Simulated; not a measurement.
# 1T-MgF2 monolayer in a perpendicular field, part 2 of 3

What dipole does a perpendicular field induce in the 1T-MgF2 monolayer, and does the gap follow? A positive field points along +c.

Plane-wave DFT, PBE-D3(BJ), built-in PAW.

So far. Step 2 (Relaxation): The lattice constant a goes from 3.100 to 3.095 Å.

### 3. Single point, field 0

A sawtooth potential applies the field, turning back in the middle of the vacuum. With the dipole correction the typed value is the field outside the slab. The induced dipole is small, so the SCF threshold is tight.

The cell differs from the one that the last finished run ended in (c 34.589 → 19.893 Å).

The input, input.yaml:

```yaml
crystal:
  lattice:
    - [3.0949034823, 0.0, 0.0]
    - [-1.5474517412, 2.680265038, 0.0]
    - [0.0, 0.0, 19.8928448811]
  atoms:
    - { symbol: F, position: [0.6666666667, 0.3333333333, 0.4524239773] }
    - { symbol: Mg, position: [0.0, 0.0, 0.5] }
    - { symbol: F, position: [0.3333333333, 0.6666666667, 0.5475760227] }
kpoints:
  mp_grid: { grid: [18, 18, 1] }
  band_path:
    path: [[0, 0, 0], [0.5, 0, 0], [0.33333333, 0.33333333, 0], [0, 0, 0]]
    npoints: 16
hamiltonian:
  xc: pbe
  dispersion: d3bj
scf:
  occupations: { method: fermi_dirac, width: 0.02585 }
  convergence: { dr2_threshold: 1.0e-10 }
efield:
  axis: 3
  dipole_correction: true
  ramp_position: 0.97
  ramp_width: 0.06
  amplitude: 0
output:
  dos: { projected: true, e_range: [-6, 5] }
  write_potential: true
  write_density: true
  volumetric_format: npy
  elf: true
```

On the command line:

```sh
$ dft run input.yaml --threads 2 --pin off --max-ram 3072MiB --backend cpu --events-out ev --progress --plain --runs-dir out
```

Numbers of over 12 decimals in the logs are rounded to 6 here.

The log of the run:

```text
[...]
Crystal: 3 atoms, lattice volume = 165.014 Å³
Basis set: ecut = 420 eV, 3187 PW (Γ)
Bands: 16, of which v1, the nominal top of the filled ones, is band 12 counted from 1 (11 counted from 0)
Symmetry: 6 space group operations
k-points: 37 of 324 (time reversal used)
[...]
SCF iter   1: F=—  HF=-3545.481600 eV  |F-HF|=—  |Δ(HF+E_count)|=         —  Δρ=7.32e-4  dr2=2.14e-3  ethr=1.77e-3  p=0.000 e·Å  D=6.14e-14 V/Å  ΔV_dip=-0.00 eV  dr2_dipole=1.33e-10  V_vac-E_F(+/−)=5.64/5.64 eV  ⟨swp⟩=7.4  Hψ=3644  notcnv=0
efield: sawtooth ramp at fractional position 0.9700 (set: `efield.ramp_position`, or a place that a band, a saddle search or an elastic batch's reference lends), width 0.0600; the density the first Hamiltonian is built on has a dipole p = 0.000 e·Å; the dipole correction subtracts the counter field D = 6.14e-14 V/Å, which shifts the + side's vacuum level by -0.00 eV against the − side's; the planar-averaged density in the ramp window peaks in size at 6.2e-6 e/Å³
[...]
SCF iter   2: F=—  HF=-3545.482336 eV  |F-HF|=—  |Δ(HF+E_count)|=   7.36e-4  Δρ=4.47e-4  dr2=3.55e-4  ethr=8.92e-6  p=-0.000 e·Å  D=-8.54e-6 V/Å  ΔV_dip=0.00 eV  dr2_dipole=1.66e-10  V_vac-E_F(+/−)=5.83/5.83 eV  ⟨swp⟩=3.4  Hψ=1665  notcnv=0
[...]
SCF iter   9: F=-3545.482344 eV  HF=-3545.482344 eV  |F-HF|=6.37e-12  |Δ(HF+E_count)|=  5.18e-11  Δρ=7.02e-8  dr2=4.18e-12  ethr=1.00e-12  p=-0.000 e·Å  D=-6.83e-8 V/Å  ΔV_dip=0.00 eV  dr2_dipole=3.46e-14  V_vac-E_F(+/−)=5.98/5.98 eV  ⟨swp⟩=4.9  Hψ=1887  notcnv=0
SCF 1 converged in 9 iterations: F = -3545.482344 eV  dr2 = 4.18e-12
[...]
NSCF: frozen V_eff on 49 k-points
efield: sawtooth ramp at fractional position 0.9700 (kept from the solve that this one continues, or follows in the run), width 0.0600; the density the first Hamiltonian is built on has a dipole p = -0.000 e·Å; the dipole correction subtracts the counter field D = -6.83e-8 V/Å, which shifts the + side's vacuum level by +0.00 eV against the − side's; the planar-averaged density in the ramp window peaks in size at 7.1e-7 e/Å³
WARN: The output density's exchange-correlation potential varies sharply where the density is thin. Do not read a vacuum level from v_tot or v_xc, or from such a field of the output density. On a cell that repeats whose density bears no net charge and no dipole along the vacuum's axis use v_es (v_loc + v_h of the components); under efield.dipole_correction with no amplitude use v_es + v_field, which holds any externa [...]
SCF converged after 9 iterations
Free energy (F): -3545.482344 eV
[...]
Internal energy: -3545.482344 eV  (E = F + TS)
E sigma→0 (E₀):  -3545.482344 eV
Fermi energy:    -3.617417 eV
Dipole field:    D = 0.000000 V/Å  (p = 0.000000 e·Å, saw-weighted, corrected)
Work function:   Φ+ = 5.9759 eV   Φ− = 5.9758 eV
Levels:          The Fermi level and band energies are counted from a zero that moves with the ramp; work functions are not
[...]
--- Band table (eV; the first three rows and the last of 37) ---
  k-point 0: bands = [... 8 lower, -8.4390, -7.8023, -7.8023, -7.6596, 0.0800, 1.6074, 2.3185, 3.0439]
  k-point 1: bands = [... 8 lower, -8.4503, -7.8513, -7.8082, -7.6188, 0.1855, 1.6701, 2.3842, 3.1106]
  k-point 2: bands = [... 8 lower, -8.4823, -7.9777, -7.8251, -7.5369, 0.4878, 1.8573, 2.5811, 3.3096]
  k-point 36: bands = [... 8 lower, -9.5762, -8.4702, -7.6868, -7.6868, 6.2176, 6.7428, 6.7428, 7.0509]
```

Wall time 2.7 s (2 threads of AMD EPYC 9R45, shared host); peak memory 0.54 GiB.

This step gave:

* dipole along the normal: 1.89e-7 e·Å
* gap along the path: 7.498 eV
* smallest direct gap along the path: 7.740 eV
* ionisation energy, upper face: 9.776 eV
* electron affinity, upper face: 2.278 eV
* gap, the smaller of path and mesh: 7.498 eV

Running mean over a fixed 2.5 Å (it still follows the layers) of the planar mean; the ramp of the sawtooth is left out. Table of electron's electrostatic potential energy less the Fermi level by z:

```
z (Å)  electron's electrostatic potential energy less the Fermi level (eV)
 2.80                                                                 5.98
 3.24                                                                 5.98
 3.54                                                                 5.98
 3.98                                                                 5.98
 4.27                                                                 5.98
 4.72                                                                 5.98
 5.16                                                                 5.98
 5.45                                                                 5.98
 5.89                                                                 5.97
 6.34                                                                 5.97
 6.63                                                                 5.94
 7.07                                                                 5.81
 7.37                                                                 5.34
 7.81                                                                 3.64
 8.25                                                                 1.35
 8.55                                                               -0.440
 8.99                                                                -3.41
 9.43                                                                -5.75
 9.73                                                                -6.92
10.17                                                                -6.92
10.46                                                                -5.75
10.90                                                                -3.41
11.35                                                               -0.440
11.64                                                                 1.35
12.08                                                                 3.64
12.53                                                                 5.34
12.82                                                                 5.81
13.26                                                                 5.94
13.56                                                                 5.97
14.00                                                                 5.97
14.44                                                                 5.98
14.74                                                                 5.98
15.18                                                                 5.98
15.62                                                                 5.98
15.91                                                                 5.98
16.36                                                                 5.98
16.65                                                                 5.98
17.09                                                                 5.98
```

The density of states has structure finer than the step of the table below, so its rows give means over 0.5 eV, whole bins alone (the curve runs from -6 to 5 eV). Peaks (eV: height): -5.97: 16.3, -5.17: 5.79, -4.54: 13.0, -4.37: 19.5, -3.82: 17.2.

Density of states against energy, zero at the Fermi level of the run, which the smearing sets inside the gap; means over each step:

```
energy (eV)  density of states (states/eV a cell)
       -5.5                                  2.35
       -5.0                                  2.84
       -4.5                                  6.89
       -4.0                                  4.90
       -3.5                                     0
       -3.0                                     0
       -2.5                                     0
       -2.0                                     0
       -1.5                                     0
       -1.0                                     0
       -0.5                                     0
        0.0                                     0
        0.5                                     0
        1.0                                     0
        1.5                                     0
        2.0                                     0
        2.5                                     0
        3.0                                     0
        3.5                                0.0100
        4.0                                 0.225
        4.5                                 0.250
```

Projected DOS per atom over height of the atomic layer and energy from the Fermi level. Layers: F Mg F from below.

Ten even steps from '_' (0.00 states/eV) to '@' (2.91 states/eV), each cell a mean:
```
______
______
______
______
______
______
______
______
______
______
______
______
______
______
______
______
______
++__++
@@__@@
++__++
++__++
##__##
```
Columns: height of the atomic layer (Å) from 9 to 10.9; rows upwards: energy from the Fermi level (eV) from -5.96 to 4.93.

Electronic bands along the path, in eV, zero at the Fermi level of the run, which the smearing sets inside the gap:

```
  point  band 9  band 10  band 11  band 12  band 13  band 14  band 15  band 16
      Γ   -4.82    -4.18    -4.18    -4.04     3.70     5.22     5.94     6.66
halfway   -5.00    -4.64    -4.29    -3.81     5.49     6.46     7.26     7.98
      M   -5.16    -4.39    -4.32    -4.07     8.79     9.09     9.71     9.94
halfway   -5.51    -4.64    -4.21    -4.02     9.34     9.37     9.99    10.36
      K   -5.96    -4.85    -4.07    -4.07     9.84    10.36    10.36    10.67
halfway   -5.22    -4.53    -4.40    -3.80     6.00     6.87     7.69     8.41
      Γ   -4.82    -4.18    -4.18    -4.04     3.70     5.22     5.94     6.66
```

The electronic bands as a text plot (rows in eV, shown from -6.6 to 6.7 only):

```
    6.4 |+  ++++ +++ +                             +  +++++++   +
    5.8 |+++   ++   +                               ++   +++ ++++
    5.3 |++++++  +++                                  +++   +++++
    4.7 |      ++                                        +
    4.2 |   +++                                           +++
    3.6 |+++                                                 ++++
    3.1 |
    2.5 |
    2.0 |
    1.4 |
    0.8 |
    0.3 |
   -0.3 |
   -0.8 |
   -1.4 |
   -1.9 |
   -2.5 |
   -3.0 |
   -3.6 |       ******                           *********
   -4.1 |****************************************   *************
   -4.7 |*****************     **********************************
   -5.2 |   ************************            *************
   -5.8 |********************************************************
   -6.3 |            *******************************
         Γ                   M           K                      Γ
```

Electrostatic potential energy in the ca plane at fractional y = 0.000, with atoms of Mg within 0.2 Å of it. With pseudopotentials it is smooth inside the atoms' cores, unlike the true potential.

Values in eV, 5 rows by 16 columns, each cell a mean:
```
  2   2   2   2   2   2   2  -4 -22 -12   1   2   2   2   2   2
  2   2   2   2   2   2   2  -1  -8  -4   1   2   2   2   2   2
  2   2   2   2   2   2   2   0  -3  -1   2   2   2   2   2   2
  2   2   2   2   2   2   2  -2 -13  -6   1   2   2   2   2   2
  2   2   2   2   2   2   2  -5 -23 -14   0   2   2   2   2   2
```
Columns run along c (16.0 Å, from fractional 0.07 to 0.88 of the cell; values clipped at the 3rd and 97th percentile), rows up along a (3.1 Å). Atoms in or near the plane, at fractional coordinates: Mg at (0.50, 0.00).

ELF in the ca plane at fractional y = 0.000, with atoms of Mg within 0.2 Å of it. It is the smooth field of the valence electrons, not physical close to the nuclei.

Ten even steps from '0' (0.00) to '9' (0.62), each cell a mean:
```
00000000000000000000005554000000000000000000
00000000000000000001211321121000000000000000
00000000000000000024773014774100000000000000
00000000000000000136996127996310000000000000
00000000000000000136895116985200000000000000
00000000000000000013541001442100000000000000
00000000000000000000003552000000000000000000
00000000000000000000006445000000000000000000
```
Columns run along c (16.0 Å, from fractional 0.07 to 0.88 of the cell), rows up along a (3.1 Å). Atoms in or near the plane, at fractional coordinates: Mg at (0.50, 0.00).

Valence density in the ca plane at fractional y = 0.000, with atoms of Mg within 0.2 Å of it. It is the smooth field of the valence electrons, not physical close to the nuclei.

Ten steps, logarithmic in the rise over the least value, from '0' (0 e/Å³) to '9' (22 e/Å³), each cell a mean:
```
00000000000000000000005884000000000000000000
00000000000000000000001331000000000000000000
00000000000000000000111111110000000000000000
00000000000000000000121111210000000000000000
00000000000000000000111111110000000000000000
00000000000000000000011111100000000000000000
00000000000000000000003663000000000000000000
00000000000000000000016996000000000000000000
```
Columns run along c (16.0 Å, from fractional 0.07 to 0.88 of the cell), rows up along a (3.1 Å). Atoms in or near the plane, at fractional coordinates: Mg at (0.50, 0.00).

The gap is 7.50 eV, with the valence edge 9.78 eV and the conduction edge 2.28 eV under the upper vacuum level.

### 4. Atoms held, field 0.1 V/Å

Edit input.yaml of step 3 so:

```diff
@@ -25,5 +25,4 @@
   ramp_width: 0.06
-  amplitude: 0
+  amplitude: 0.1
 output:
-  dos: { projected: true, e_range: [-6, 5] }
   write_potential: true
@@ -31,2 +30 @@
   volumetric_format: npy
-  elf: true
```

The log of the run:

```text
[...]
Crystal: 3 atoms, lattice volume = 165.014 Å³
Basis set: ecut = 420 eV, 3187 PW (Γ)
Bands: 16, of which v1, the nominal top of the filled ones, is band 12 counted from 1 (11 counted from 0)
Symmetry: 6 space group operations
k-points: 37 of 324 (time reversal used)
[...]
--- Band table (eV; the first three rows and the last of 37) ---
  k-point 0: bands = [... 8 lower, -8.4418, -7.8000, -7.8000, -7.6589, 0.0717, 1.5608, 2.1386, 3.0657]
  k-point 1: bands = [... 8 lower, -8.4531, -7.8492, -7.8059, -7.6181, 0.1768, 1.6244, 2.2039, 3.1317]
  k-point 2: bands = [... 8 lower, -8.4850, -7.9757, -7.8229, -7.5362, 0.4777, 1.8143, 2.3990, 3.3287]
  k-point 36: bands = [... 8 lower, -9.5579, -8.4692, -7.7077, -7.6651, 6.2087, 6.6904, 6.7881, 7.0529]
[key lines of the parts left out:]
SCF converged after 10 iterations
Free energy (F): -3545.482816 eV
Fermi energy:    -3.621235 eV
Dipole field:    D = 0.010363 V/Å  (p = 0.009450 e·Å, saw-weighted, corrected)
```

Elapsed: 2.9 s, on 2 threads; peak memory 0.51 GiB; 5.7 s of CPU time.

The dipole is 0.00945 e·Å, and the gap 7.489 eV.

(Part 2 of 3 ends here.)

[Logs are printed without paths, hosts, clocks, repeated set-up lines and the standing remarks that a program may print on its own settings, such as how far it seeks lower states.]

[Hosts, paths, dates, database ids (printed as entryN), source tags and the programs' standing remarks are cut or masked in the printed files.]

[Maps of the electrostatic potential energy from the program leave out the sawtooth potential of an applied field or a dipole correction, so their vacuum need not be flat; planar profiles and work functions include it.]
